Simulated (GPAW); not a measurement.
# 1T-IrSSe monolayer: work function by functional and basis, part 2 of 3

How far do functional and basis move the work function of 1T-IrSSe monolayer?

GPAW 26.7.0; GPAW, PAW setups; layer in a repeated cell with vacuum, relaxation of atoms and in-plane cell (the session's first sound run).

So far, upper work function (eV): step 3 (the slab's potential) 5.46.

## 4. Self-consistent run: xc = "RPBE"

The same geometry under RPBE, to see how far the functional moves the levels against the vacuum.

run.py reads:

```python
import json
import numpy as np
from ase import Atoms
from gpaw import GPAW, PW

slab = Atoms(
    ['Se', 'Ir', 'S'],
    positions=[
        [1.81465, 1.04769, 8.00000],
        [0.00000, -0.00000, 9.43302],
        [-0.00000, 2.09538, 10.48169]],
    cell=[[3.6293, 0.0, 0.0], [-1.81465, 3.14307, 0.0], [0.0, 0.0, 18.4817]],
    pbc=[True, True, False])

slab.calc = GPAW(mode=PW(400), xc='RPBE', kpts={'size': (9, 9, 1), 'gamma': True},
                 occupations={'name': 'fermi-dirac', 'width': 0.05}, nbands='160%',
                 convergence={'density': 1e-05}, maxiter=200,
                 poissonsolver={'dipolelayer': 'xy'},
                 symmetry={'tolerance': 1e-3}, txt='slab.txt')
result = {}
energy = slab.get_potential_energy()
fermi = slab.calc.get_fermi_level()
v = slab.calc.get_electrostatic_potential().mean((0, 1)) - fermi
n = slab.calc.get_pseudo_density().mean((0, 1))
L = slab.cell[2, 2]
z = np.arange(len(v)) * L / len(v)
low, high = slab.positions[:, 2].min(), slab.positions[:, 2].max()
below, above = np.interp([low - 5.8, high + 5.8], z, v)
slopes = [np.interp(x, z, np.gradient(v, z)) for x in (low - 5.8, high + 5.8)]
eps = np.array([[slab.calc.get_eigenvalues(k, s) for k in range(len(slab.calc.get_ibz_k_points()))]
                for s in range(slab.calc.get_number_of_spins())]) - fermi
top, bottom = eps[eps < 0].max(), eps[eps > 0].min()
dipole = slab.get_dipole_moment()[2]
print(f'energy {energy:.4f} eV, Fermi level {fermi:.4f} eV, dipole {dipole:.5f} e A')
print(f'potential 5.8 A off the faces, from the Fermi level: lower {below:.4f} eV, upper {above:.4f} eV')
print(f'slope of the potential there: lower {slopes[0]:.5f}, upper {slopes[1]:.5f} eV/A')
print(f'nearest levels on the mesh: {top:.4f} and {bottom:.4f} eV')
print('magnetic moment', round(slab.get_magnetic_moment(), 3))
result.update(energy=energy, fermi=fermi, dipole=dipole, below=below, above=above, slopes=slopes, edges=[top, bottom],
              z=z.tolist(), v=v.tolist(), n=n.tolist(), positions=slab.positions.tolist(),
              forces=slab.get_forces(apply_constraint=False).tolist(), moments=slab.get_magnetic_moments().tolist())
json.dump(result, open('result.json', 'w'))
```

Command:

```
OMP_NUM_THREADS=1 OPENBLAS_NUM_THREADS=1 python run.py
```

Wall time 28 s (1 thread of Arm Neoverse V1, shared host); peak memory 0.19 GiB.

This step gave:

```yaml
dipole_along_the_normal: 5.72e-4 e·Å
levels_nearest_the_fermi_level_on_the_mesh: -0.05418, 0.1687 eV from the Fermi level
upper_work_function: 5.384 eV
lower_work_function: 5.392 eV
```

The electrostatic potential energy of an electron (without an applied field's), less the Fermi level, planar mean by z:

```
z (Å)  electrostatic potential energy of an electron (without an applied field's), less the Fermi level, planar mean (eV)
  0.0                                                                                                                5.39
  0.5                                                                                                                5.39
  1.0                                                                                                                5.39
  1.5                                                                                                                5.39
  2.0                                                                                                                5.39
  2.5                                                                                                                5.39
  3.0                                                                                                                5.39
  3.5                                                                                                                5.39
  4.0                                                                                                                5.39
  4.5                                                                                                                5.39
  5.0                                                                                                                5.38
  5.5                                                                                                                5.36
  6.0                                                                                                                5.25
  6.5                                                                                                                4.83
  7.0                                                                                                                2.99
  7.5                                                                                                               -4.25
  8.0                                                                                                               -16.3
  8.5                                                                                                               -7.50
  9.0                                                                                                               -9.98
  9.5                                                                                                               -16.6
 10.0                                                                                                               -12.0
 10.5                                                                                                               -14.9
 11.0                                                                                                               -2.15
 11.5                                                                                                                3.76
 12.0                                                                                                                5.05
 12.5                                                                                                                5.31
 13.0                                                                                                                5.37
 13.5                                                                                                                5.38
 14.0                                                                                                                5.38
 14.5                                                                                                                5.38
 15.0                                                                                                                5.38
 15.5                                                                                                                5.38
 16.0                                                                                                                5.38
 16.5                                                                                                                5.38
 17.0                                                                                                                5.38
 17.5                                                                                                                5.38
 18.0                                                                                                                5.38
```

The pseudo valence density, planar mean by z:

```
z (Å)  pseudo valence density, planar mean (e/Å³)
 0.00                                           0
 0.62                                           0
 1.23                                           0
 1.85                                           0
 2.46                                      1.8e-6
 3.08                                           0
 3.70                                      1.1e-5
 4.31                                      5.4e-5
 5.13                                      5.2e-4
 5.75                                     0.00289
 6.37                                      0.0174
 6.98                                       0.104
 7.60                                       0.321
 8.21                                       0.334
 8.83                                       0.550
 9.45                                        1.39
10.06                                       0.649
10.68                                       0.369
11.29                                       0.158
11.91                                      0.0246
12.53                                     0.00342
13.14                                      5.0e-4
13.96                                      4.1e-5
14.58                                      5.2e-6
15.20                                      1.6e-6
15.81                                           0
16.43                                           0
17.04                                           0
17.66                                           0
18.28                                           0
```

Force by atom:

```
atom  x (eV/Å)  y (eV/Å)  z (eV/Å)   size
 Se1     0.000     0.000    -0.214  0.214
 Ir2     0.000     0.000    -0.031  0.031
  S3     0.000     0.000     0.245  0.245
```

The upper face's work function is 5.384 eV, against 5.460 eV in the first plane-wave PBE run at this geometry.

## 5. Self-consistent run: xc = "vdW-DF2"

The same geometry under vdW-DF2, to see how far the functional moves the levels against the vacuum (the van der Waals functionals take revPBE setups).

run.py, as its differences from that of step 4:

```diff
@@ -14,3 +14,3 @@
 
-slab.calc = GPAW(mode=PW(400), xc='RPBE', kpts={'size': (9, 9, 1), 'gamma': True},
+slab.calc = GPAW(mode=PW(400), xc='vdW-DF2', kpts={'size': (9, 9, 1), 'gamma': True},
                  occupations={'name': 'fermi-dirac', 'width': 0.05}, nbands='160%',
```

It took 37 s on 1 thread; peak memory 0.34 GiB.

This step gave:

- dipole along the normal: 0.005728 e·Å
- levels nearest the Fermi level on the mesh: -0.05511, 0.1624 eV from the Fermi level
- upper work function: 5.796 eV
- lower work function: 5.885 eV

The upper face's work function is 5.796 eV, against 5.460 eV in the first plane-wave PBE run at this geometry.

## 6. Self-consistent run: xc = "LDA"

The same geometry under LDA, to see how far the functional moves the levels against the vacuum.

run.py, as its differences from that of step 5:

```diff
@@ -14,3 +14,3 @@
 
-slab.calc = GPAW(mode=PW(400), xc='vdW-DF2', kpts={'size': (9, 9, 1), 'gamma': True},
+slab.calc = GPAW(mode=PW(400), xc='LDA', kpts={'size': (9, 9, 1), 'gamma': True},
                  occupations={'name': 'fermi-dirac', 'width': 0.05}, nbands='160%',
```

It took 25 s on 1 thread; peak memory 0.19 GiB.

Numbers from this step:

| Item | Value |
| --- | --- |
| dipole along the normal | 0.002618 e·Å |
| levels nearest the Fermi level on the mesh | -0.05148, 0.1681 eV from the Fermi level |
| upper work function | 5.670 eV |
| lower work function | 5.711 eV |

The upper face's work function is 5.670 eV, against 5.460 eV in the first plane-wave PBE run at this geometry.

## 7. Self-consistent run: xc = "revPBE"

The same geometry under revPBE, to see how far the functional moves the levels against the vacuum.

run.py, as its differences from that of step 6:

```diff
@@ -14,3 +14,3 @@
 
-slab.calc = GPAW(mode=PW(400), xc='LDA', kpts={'size': (9, 9, 1), 'gamma': True},
+slab.calc = GPAW(mode=PW(400), xc='revPBE', kpts={'size': (9, 9, 1), 'gamma': True},
                  occupations={'name': 'fermi-dirac', 'width': 0.05}, nbands='160%',
```

Run time: 27 s. Hardware: 1 thread; peak memory 0.2 GiB.

This step gave:

- dipole along the normal: 5.23e-4 e·Å
- levels nearest the Fermi level on the mesh: -0.05407, 0.1688 eV from the Fermi level
- upper work function: 5.380 eV
- lower work function: 5.387 eV

The upper face's work function is 5.380 eV, against 5.460 eV in the first plane-wave PBE run at this geometry.

## 8. OptPBE vdW: xc = "optPBE-vdW"

The same geometry under optPBE-vdW, to see how far the functional moves the levels against the vacuum (the van der Waals functionals take revPBE setups).

run.py, as its differences from that of step 7:

```diff
@@ -14,3 +14,3 @@
 
-slab.calc = GPAW(mode=PW(400), xc='revPBE', kpts={'size': (9, 9, 1), 'gamma': True},
+slab.calc = GPAW(mode=PW(400), xc='optPBE-vdW', kpts={'size': (9, 9, 1), 'gamma': True},
                  occupations={'name': 'fermi-dirac', 'width': 0.05}, nbands='160%',
```

The job ended after 37 s (1 thread; peak memory 0.34 GiB).

Numbers from this step:

* dipole along the normal: 0.003061 e·Å
* levels nearest the Fermi level on the mesh: -0.05611, 0.1659 eV from the Fermi level
* upper work function: 5.678 eV
* lower work function: 5.725 eV

The electrostatic potential energy of an electron (without an applied field's), less the Fermi level, planar mean by z:

```
z (Å)  electrostatic potential energy of an electron (without an applied field's), less the Fermi level, planar mean (eV)
  0.0                                                                                                                5.70
  0.5                                                                                                                5.73
  1.0                                                                                                                5.73
  1.5                                                                                                                5.73
  2.0                                                                                                                5.73
  2.5                                                                                                                5.73
  3.0                                                                                                                5.73
  3.5                                                                                                                5.73
  4.0                                                                                                                5.72
  4.5                                                                                                                5.72
  5.0                                                                                                                5.71
  5.5                                                                                                                5.68
  6.0                                                                                                                5.57
  6.5                                                                                                                5.11
  7.0                                                                                                                3.22
  7.5                                                                                                               -4.08
  8.0                                                                                                               -16.2
  8.5                                                                                                               -7.41
  9.0                                                                                                               -9.90
  9.5                                                                                                               -16.5
 10.0                                                                                                               -11.9
 10.5                                                                                                               -14.7
 11.0                                                                                                               -2.01
 11.5                                                                                                                3.97
 12.0                                                                                                                5.31
 12.5                                                                                                                5.60
 13.0                                                                                                                5.66
 13.5                                                                                                                5.67
 14.0                                                                                                                5.68
 14.5                                                                                                                5.68
 15.0                                                                                                                5.68
 15.5                                                                                                                5.68
 16.0                                                                                                                5.68
 16.5                                                                                                                5.68
 17.0                                                                                                                5.68
 17.5                                                                                                                5.68
 18.0                                                                                                                5.68
```

The upper face's work function is 5.678 eV, against 5.460 eV in the first plane-wave PBE run at this geometry.

## 9. Real-space grid: mode = "fd"

A real-space grid is a second complete basis, so it checks the plane-wave result.

run.py, as its differences from that of step 8:

```diff
@@ -3,3 +3,3 @@
 from ase import Atoms
-from gpaw import GPAW, PW
+from gpaw import GPAW
 
@@ -14,3 +14,3 @@
 
-slab.calc = GPAW(mode=PW(400), xc='optPBE-vdW', kpts={'size': (9, 9, 1), 'gamma': True},
+slab.calc = GPAW(mode='fd', h=0.18, xc='PBE', kpts={'size': (9, 9, 1), 'gamma': True},
                  occupations={'name': 'fermi-dirac', 'width': 0.05}, nbands='160%',
```

It took 66 s on 1 thread; peak memory 0.36 GiB.

This step gave:

```yaml
dipole_along_the_normal: 0.001296 e·Å
levels_nearest_the_fermi_level_on_the_mesh: -0.05328, 0.1689 eV from the Fermi level
upper_work_function: 5.459 eV
lower_work_function: 5.480 eV
```

The upper face's work function is 5.459 eV, against 5.460 eV in the first plane-wave PBE run at this geometry.

(Continued in part 3 of 3.)

[Logs are printed without paths, hosts, clocks, repeated set-up lines and the standing remarks that a program may print on its own settings, such as how far it seeks lower states.]

[Hosts, paths, dates, database ids (printed as entryN), source tags and the programs' standing remarks are cut or masked in the printed files.]
